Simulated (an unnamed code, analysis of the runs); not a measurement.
# Calculated records

```xyz
12
Lattice="7.500 0.000 0.000 0.000 7.500 0.000 0.000 0.000 25.823" Properties=species:S:1:pos:R:3 subject="linear Tc chain: one bond drawn out" method="DFT PBE, plane waves, PAW; transmission of a junction in a chain (and 6 further levels or steps)" program="unnamed code and analysis of the runs above" settings_of_one_run="stretch of the bond -0.2 Å, cutoff 500 eV, 1×1×5 k-mesh, smearing width 0.05 eV, PAW set dft" cost="12 runs, 7.1 min in all on 4 threads of Intel Xeon Platinum 8559C (Emerald Rapids), shared host (the runs of this entry)" notes="The program’s warnings: xc potential rough in thin density. A junction with open d shells ran without spin, and none was tried there; atoms at the junction may want a moment. The lead’s cell of one atom keeps the chain straight and evenly spaced; a zigzag or dimerised form may lie lower." conductance_bond_stretched_by_minus_0p2_a="5.75 G₀" conductance_bond_stretched_by_0p3_a="5.28 G₀" conductance_bond_stretched_by_0p7_a="3.13 G₀" conductance_bond_stretched_by_1p2_a="1.54 G₀" conductance_bond_stretched_by_1p8_a="0.937 G₀" conductance_bond_stretched_by_2p5_a="0.480 G₀" conductance_bond_stretched_by_3p3_a="0.144 G₀" conductance_bond_stretched_by_4p2_a="0.0281 G₀" mean_slope_of_ln_g_over_the_4_widest_gaps="1.48 per Å, one decade in 1.56 Å"
Tc    3.750    3.750    0.000
Tc    3.750    3.750    2.169
Tc    3.750    3.750    4.337
Tc    3.750    3.750    6.506
Tc    3.750    3.750    8.674
Tc    3.750    3.750   10.843
Tc    3.750    3.750   12.811
Tc    3.750    3.750   14.980
Tc    3.750    3.750   17.149
Tc    3.750    3.750   19.317
Tc    3.750    3.750   21.486
Tc    3.750    3.750   23.654
```

[Logs are printed without paths, hosts, clocks, repeated set-up lines and the standing remarks that a program may print on its own settings, such as how far it seeks lower states.]

[Hosts, paths, dates, database ids (printed as entryN), source tags and the programs' standing remarks are cut or masked in the printed files.]
